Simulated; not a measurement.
# From PBE to G0W0: MoSi2N4/MoSi2N4 (MoSi2N4 type bilayer), part 3 of 3

How far does one-shot GW move the PBE gap of MoSi2N4/MoSi2N4 (MoSi2N4 type bilayer)?

PBE, then G0W0 on it, plane waves, PAW. Known limits of the many-body steps: finite bands, screening cutoff and k mesh; no spin-orbit coupling in G0W0; screening cutoff under 40 eV in some runs.

So far. Step 3 (Bands along the symmetry lines): Over mesh and path the gap is 1.749 eV, from k = Γ to k = (0.333, 0.333, 0.000). The least direct gap found is 2.091 eV, at k = (0.333, 0.333, 0.000). The program's warnings for this run: xc potential rough in thin density. Step 4 (One-shot GW): Over 6 of 7 irreducible mesh points the G0W0 gap is 2.524 eV, from k = Γ to k = (0.333, 0.333, 0.000). The PBE gap of this run on the mesh is 1.749 eV.

**5. Spin-orbit coupling in PBE**

This run has two-component orbitals with spin-orbit coupling.

This step: DFT, PBE with spin-orbit coupling, plane waves, PAW; PAW set soft_1.

input.yaml reads:

```yaml
crystal:
  lattice:
    - [2.8930289679, 0.0, 0.0]
    - [-1.4465144839, 2.5054365801, 0.0]
    - [0.0, 0.0, 57.9]
  atoms:
    - { symbol: Mo, position: [0.0, 0.0, 0.4107182548] }
    - { symbol: "N", position: [0.3333333333, 0.6666666667, 0.4321850599] }
    - { symbol: "N", position: [0.3333333333, 0.6666666667, 0.3892432908] }
    - { symbol: Si, position: [0.3333333333, 0.6666666667, 0.4622225449] }
    - { symbol: Si, position: [0.3333333333, 0.6666666667, 0.3591929791] }
    - { symbol: "N", position: [0.6666666667, 0.3333333333, 0.4710100508] }
    - { symbol: "N", position: [0.6666666667, 0.3333333333, 0.3503666239] }
    - { symbol: Mo, position: [0.3333333333, 0.6666666667, 0.5892817452] }
    - { symbol: "N", position: [0.0, 0.0, 0.6107567092] }
    - { symbol: "N", position: [0.0, 0.0, 0.5678149401] }
    - { symbol: Si, position: [0.0, 0.0, 0.6408070209] }
    - { symbol: Si, position: [0.0, 0.0, 0.5377774551] }
    - { symbol: "N", position: [0.6666666667, 0.3333333333, 0.6496333761] }
    - { symbol: "N", position: [0.6666666667, 0.3333333333, 0.5289899492] }
  periodic: [true, true, false]
kpoints:
  mp_grid: { grid: [9, 9, 1] }
  band_path:
    path: [[0.0, 0.0, 0.0], [0.5, 0.0, 0.0], [0.3333333333, 0.3333333333, 0.0]]
    npoints: 1
hamiltonian:
  xc: pbe
  pseudopotentials: { kind: paw_fr, paw: { folder: soft_1 } }
scf:
  occupations: { method: fixed }
  n_extra_bands: 16
magnetization:
  noncollinear: true
  spin_orbit: true
output:
  eigenvalues: true
  forces: true
  stress: true
```

On the command line:

```
dft run input.yaml --threads 8 --pin off --max-ram 17510MiB --backend cpu --events-out ev --progress --plain --runs-dir out
```

Numbers of over 12 decimals in the logs are rounded to 6 here.

The log of the run:

```text
[...]
non-collinear run that drives no moment, with spin-orbit: no starting moment large enough to seed its density (crystal.atoms[].spin), no starting occupations that ask for one, no magnetisation constraint and no magnetic field, so the semilocal B_xc is pinned to zero
Crystal: 14 atoms, lattice volume = 419.677 Å³
Basis set: ecut = 420 eV, 8173 PW (Γ), exchange–correlation on 40×40×800 points (8 copies of the dense FFT grid, shifted against one another)
Bands: 100, of which v1, the nominal top of the filled ones, is band 84 counted from 1 (83 counted from 0)
Symmetry: 12 space group operations + 12 with time reversal
[...]
k-points: 12 of 81
Projection manifold: j_resolved (fully-relativistic pseudo-atomic orbitals)
[...]
SCF iter   1: F=—  HF=-15562.051944 eV  |F-HF|=—  |Δ(HF+E_count)|=         —  Δρ=1.22e-1  dr2=7.32e1  dr2_m=0.00e0 (ungated)  ethr=3.10e-3  |M|=0.00e0 ∫|m|=0.00e0 μB  |m|>n=0.0e0 m-floor=0.0e0 τ_xc=0.0e0  β_m=0.30  ⟨swp⟩=8.0  Hψ=4363  notcnv=0  defer=136
[...]
spin=Noncollinear: Resta preconditioning applied to the charge; magnetization (m_x, m_y, m_z) channels mix plain (no charge-response kernel on spin).
SCF iter   2: F=—  HF=-15544.191432 eV  |F-HF|=—  |Δ(HF+E_count)|=    1.79e1  Δρ=4.01e-2  dr2=6.59e0  dr2_m=0.00e0 (ungated)  ethr=3.10e-3  |M|=0.00e0 ∫|m|=0.00e0 μB  |m|>n=0.0e0 m-floor=0.0e0 τ_xc=0.0e0  β_m=0.34  ⟨swp⟩=6.2  Hψ=2136  notcnv=0  defer=126
[...]
Free energy (F): -15542.532755 eV
[...]
Internal energy: -15542.532755 eV  (E = F + TS)
E sigma→0 (E₀):  -15542.532755 eV
Fermi energy:    -5.344391 eV
[...]
--- Forces (eV/Å), atoms counted from 1 ---
  atom   1  Mo     0.00000000    -0.00000000    -0.01302215
  atom   2  N      0.00000000    -0.00000000     0.01097444
  atom   3  N      0.00000000    -0.00000000    -0.01825858
  atom   4  Si     0.00000000     0.00000000     0.04509700
  atom   5  Si     0.00000000    -0.00000000    -0.12957687
  atom   6  N     -0.00000000     0.00000000     0.02542780
  atom   7  N     -0.00000000     0.00000000    -0.06771284
  atom   8  Mo    -0.00000000     0.00000000     0.01302215
  atom   9  N     -0.00000000     0.00000000     0.01825858
  atom  10  N     -0.00000000     0.00000000    -0.01097444
  atom  11  Si    -0.00000000     0.00000000     0.12957687
  atom  12  Si    -0.00000000     0.00000000    -0.04509700
  atom  13  N      0.00000000     0.00000000     0.06771284
  atom  14  N      0.00000000    -0.00000000    -0.02542780
  max |Σ_I F_I| component: 6.94e-17 eV/Å
--- 2D stress c σ (N/m, compression-positive) ---
        8.881992       0.000000       0.000000
        0.000000       8.881992       0.000000
        0.000000       0.000000       0.000000
  P = ½ c Tr σ = 8.8820 N/m
--- Band table (eV; the first three rows and the last of 12) ---
  k-point 0: bands = [... 80 lower, -5.4079, -5.4079, -5.3444, -5.3444, -2.6102, -2.6102, -2.6101, -2.6101, ... 12 higher]
  k-point 1: bands = [... 80 lower, -5.6439, -5.6439, -5.6159, -5.6159, -2.7710, -2.7710, -2.7177, -2.7177, ... 12 higher]
  k-point 2: bands = [... 80 lower, -6.3464, -6.3464, -6.3381, -6.3381, -2.7081, -2.7081, -2.6814, -2.6814, ... 12 higher]
  k-point 11: bands = [... 80 lower, -5.7640, -5.7640, -5.6325, -5.6325, -3.5981, -3.5981, -3.5953, -3.5953, ... 12 higher]
[key lines of the parts left out:]
SCF converged after 12 iterations
Magnetization: |M| = 0.0000 μB,  M = (+0.0000, +0.0000, +0.0000) μB
```

The job ended after 35 s (8 threads of Arm Neoverse V2, shared host; peak memory 4.8 GiB; 4.5 min of CPU time).

This step gave:

```
gap                             : 1.746 eV
valence top at                  : Γ
conduction bottom at            : K
least direct gap                : 2.034 eV
cell height                     : 57.9 Å
thickness between outer atoms   : 17.33 Å
ionisation potential (top face) : 5.344 eV
electron affinity (top face)    : 3.598 eV
```

Over mesh and listed points the gap is 1.746 eV, from k = Γ to k = (0.333, 0.333, 0.000). The least direct gap found is 2.034 eV, at k = (0.333, 0.333, 0.000). PBE+SOC against PBE: 1.746 − 1.749 = −0.003 eV, with the same mesh, set of files (read in its fully relativistic form for the spin-orbit run) and cutoff, and both edges at the same k points. The spin-orbit run sees mesh and listed points alone, so its gap is an upper bound: the coupling can move an edge off these points, and the change over the zone, its sign included where it is small, is not known.

**6. The runs together**

Each gap is the least one over the points named; times are wall times on shared hosts, not benchmarks. A G0W0 time includes the run's own self-consistent start. Runs with listed points see these and the mesh alone, so an edge that moves elsewhere is missed. Rows marked * are further runs, not shown as steps, whose inputs differ from the G0W0 step on the same start in the columns given; solver thresholds can differ too.

```csv
level,mesh,"files, cutoff","bands summed, screening",points,gap (eV),valence top,conduction bottom,least direct gap (eV),time
PBE,9×9×1,"soft_1 PAW, 420 eV",-,mesh and path,1.749,Γ,"(0.333, 0.333, 0.000)",2.091,7.2 s
PBE+SOC,9×9×1,"soft_1 PAW, 420 eV",-,mesh and listed points,1.746,Γ,"(0.333, 0.333, 0.000)",2.034,35 s
G0W0@PBE*,6×6×1,"soft_1 PAW, 420 eV","198, 30 eV",6 of 7 irreducible mesh points,2.584,Γ,"(0.333, 0.333, 0.000)",2.846,42 s
G0W0@PBE,6×6×1,"soft_1 PAW, 420 eV","430, 55 eV",6 of 7 irreducible mesh points,2.524,Γ,"(0.333, 0.333, 0.000)",2.823,2 min
```

**7. Summary of results**

| Quantity | Value |
| --- | --- |
| PBE gap over mesh and path | 1.749 eV, from k = Γ to k = (0.333, 0.333, 0.000) |
| G0W0@PBE gap over 6 of 7 irreducible mesh points | 2.524 eV, from k = Γ to k = (0.333, 0.333, 0.000) |
| PBE+SOC gap over mesh and listed points | 1.746 eV |
| GW settings | 6×6×1 mesh, 388 empty bands, screening to 55 eV, PAW set soft_1 files |
| known limits | finite bands, screening cutoff and k mesh; no spin-orbit coupling in G0W0; screening cutoff under 40 eV in some runs |

What this shows: Over 6 of 7 irreducible mesh points the G0W0 gap is 2.524 eV, from k = Γ to k = (0.333, 0.333, 0.000). The PBE gap of this run on the mesh is 1.749 eV. The two states that bound the G0W0 gap lie that far apart at the start, so the correction of the gap is 2.524 − 1.749 = +0.775 eV. The valence state moves by −5.026 − (−5.347) = +0.321 eV and the conduction state by −2.502 − (−3.598) = +1.096 eV, on the run's own scale; with 198 bands the edge states move by +0.663 and +1.499 eV, so the split between the edges depends on the bands and cutoff. Both edges that PBE shows over mesh and path lie at k points where levels were corrected. Levels at other points were not corrected, so a lower G0W0 gap elsewhere in the zone is not ruled out. From 198 bands and 30 eV to 430 bands and 55 eV the gap moves by 2.524 − 2.584 = −0.060 eV; bands and screening cutoff rise together, so their parts are not told apart. Two runs can't test a law of convergence, so the limit is not known. PBE+SOC against PBE: 1.746 − 1.749 = −0.003 eV, with the same mesh, set of files (read in its fully relativistic form for the spin-orbit run) and cutoff, and both edges at the same k points. The spin-orbit run sees mesh and listed points alone, so its gap is an upper bound: the coupling can move an edge off these points, and the change over the zone, its sign included where it is small, is not known. What spin-orbit coupling does to the G0W0 levels was not computed, so no sum with the G0W0 gap is formed. The G0W0 runs are scalar-relativistic. No pair of G0W0 runs that differ in the mesh alone is shown (6×6×1 is a supercell whose nearest images lie 17 Å apart), so the error from the mesh is not known here. G0W0 is shown with one set of atomic data (soft_1 PAW), so the error from the files is not known here. A screening cutoff under 40 eV is crude: G0W0@PBE with 198 bands at 30 eV.

[Paths, hosts, dates, memory and timing lines, banners, echoed tables and standing remarks are left out of the program output.]

[Logs are printed without paths, hosts, clocks, repeated set-up lines and the standing remarks that a program may print on its own settings, such as how far it seeks lower states.]

[Runs of the session that timed out or met a known fault of the program may be left out.]

[Cells called generated may have been cut or substituted from an entry of the Crystallography Open Database or the Materials Project.]

[Hosts, paths, dates, database ids (printed as entryN), source tags and the programs' standing remarks are cut or masked in the printed files.]
